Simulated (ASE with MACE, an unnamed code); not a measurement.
# What went wrong? amorphous O70.3P11.0V18.6 (118 atoms)

Program: the unnamed code. The cell: 83 O, 13 P and 22 V.

input.yaml reads:

```yaml
crystal:
  lattice:
    - [11.81721, 0.0, 0.0]
    - [0.0, 11.81721, 0.0]
    - [0.0, 0.0, 11.81721]
  atoms:
    - { symbol: O, position: [0.7256, 0.53793, 0.89906] }
    - { symbol: O, position: [0.15626, 0.1196, 0.34808] }
    - { symbol: O, position: [0.34983, 0.71756, 0.11203] }
    - { symbol: O, position: [0.63873, 0.74089, 0.32173] }
    - { symbol: O, position: [0.24316, 0.81373, 0.6287] }
    - { symbol: O, position: [0.06101, 0.12821, 0.71538] }
    - { symbol: O, position: [0.78952, 0.4428, 0.603] }
    - { symbol: O, position: [0.16483, 0.86011, 0.37216] }
    - { symbol: O, position: [0.26074, 0.20549, 0.79612] }
    - { symbol: O, position: [0.15076, 0.27552, 0.07159] }
    - { symbol: O, position: [0.63147, 0.13137, 0.90029] }
    - { symbol: O, position: [0.45431, 0.86125, 0.23615] }
    - { symbol: O, position: [0.5611, 0.39113, 0.58131] }
    - { symbol: O, position: [0.16829, 0.69311, 0.20392] }
    - { symbol: O, position: [0.00671, 0.51373, 0.11543] }
    - { symbol: O, position: [0.93605, 0.72006, 0.15927] }
    - { symbol: O, position: [0.34106, 0.60743, 0.53714] }
    - { symbol: O, position: [0.67297, 0.96082, 0.23976] }
    [... 94 atom lines left out ...]
    - { symbol: V, position: [0.39273, 0.76524, 0.56514] }
    - { symbol: V, position: [0.4586, 0.39072, 0.69123] }
    - { symbol: V, position: [0.19928, 0.31366, 0.69542] }
    - { symbol: V, position: [0.73362, 0.21481, 0.83328] }
    - { symbol: V, position: [0.76008, 0.68175, 0.84579] }
    - { symbol: V, position: [0.02465, 0.95996, 0.03088] }
kpoints:
  mp_grid: { grid: [1, 1, 1] }
hamiltonian:
  xc: pbe
scf:
  max_iter: 50
output:
  forces: true
```

On the command line:

```console
> dft run input.yaml --threads 8 --pin off --max-ram 15872MiB --backend cpu --events-out ev --progress --plain --runs-dir out
```

The log of the run:

```text
Error: YAML parse error: `scf.occupations.method` is required: fixed only where the cell keeps a band gap throughout the run, explicit beside scf.occupations.values (under evaluate: without them), else a smearing such as fermi_dirac (scf.occupations.width is optional; its entry in the input reference gives the default)
```

Run time: 0.02 s. Hardware: 8 threads of Arm Neoverse V1, shared host; peak memory 0.022 GiB.

What is at fault here, and what would mend it?

No occupation method: scf.occupations.method removed and scf.occupations.width removed.

The fix is to set scf.occupations.method back to "fermi_dirac" and set scf.occupations.width back to 0.05.

The program refused it before any cycle.

[Logs are printed without paths, hosts, clocks, repeated set-up lines and the standing remarks that a program may print on its own settings, such as how far it seeks lower states.]

[Hosts, paths, dates, database ids (printed as entryN), source tags and the programs' standing remarks are cut or masked in the printed files.]
